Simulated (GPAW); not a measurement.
# Calculated records

2H-LaBr2 monolayer in an electric field. The cell holds 3 atoms: 2 Br and 1 La. Its edges and angles: a = 4.150 Å, b = 4.150 Å, c = 21.805 Å, α = 90.0°, β = 90.0°, γ = 120.0°. Vacuum lies along c. The calculation used GPAW, PAW setups; slab in vacuum (and 2 further levels or steps) in GPAW 26.7.0, with mode pw, cutoff 400 eV, PBE, k mesh (9, 9), fermi-dirac smearing, smearing width 0.05 eV, nbands 160, dipole on, probe 6.8 Å, vac 9 Å in one of its runs. The work function, upper and lower face is 3.983 and 3.991 eV and the dipole along the normal is 6.0e-4 e Å. The induced dipole per field is 0.424 e Å per V/Å. The out-of-plane polarisability per area, α/(ε0 A) is 5.15 Å. It took 10 runs, 13 min in all on 1 thread of AMD EPYC 7B13 (Zen 3), shared host (the runs of this entry). The field induces 0.424 e Å per V/Å, a polarisable thickness α/(ε0 A) of 5.15 Å beside 3.81 Å between the outermost nuclei. A perfect conductor would give the distance between its two image planes; a dielectric of thickness t gives t(1 - 1/ε). The induced dipole is linear in the field over this range. The cell holds an odd number of electrons, so without spin polarisation it must come out metallic and without a moment, whatever its true state. The layer's cell and atoms come from the relaxation; spin-orbit coupling and temperature are left out.

```xyz
3
Lattice="4.1504 0.0000 0.0000 -2.0752 3.5944 0.0000 0.0000 0.0000 21.8052" Properties=species:S:1:pos:R:3
Br    0.0000    2.3963    9.0000
La    0.0000    0.0000   10.9026
Br    0.0000    2.3963   12.8052
```

[Logs are printed without paths, hosts, clocks, repeated set-up lines and the standing remarks that a program may print on its own settings, such as how far it seeks lower states.]

[Hosts, paths, dates, database ids (printed as entryN), source tags and the programs' standing remarks are cut or masked in the printed files.]
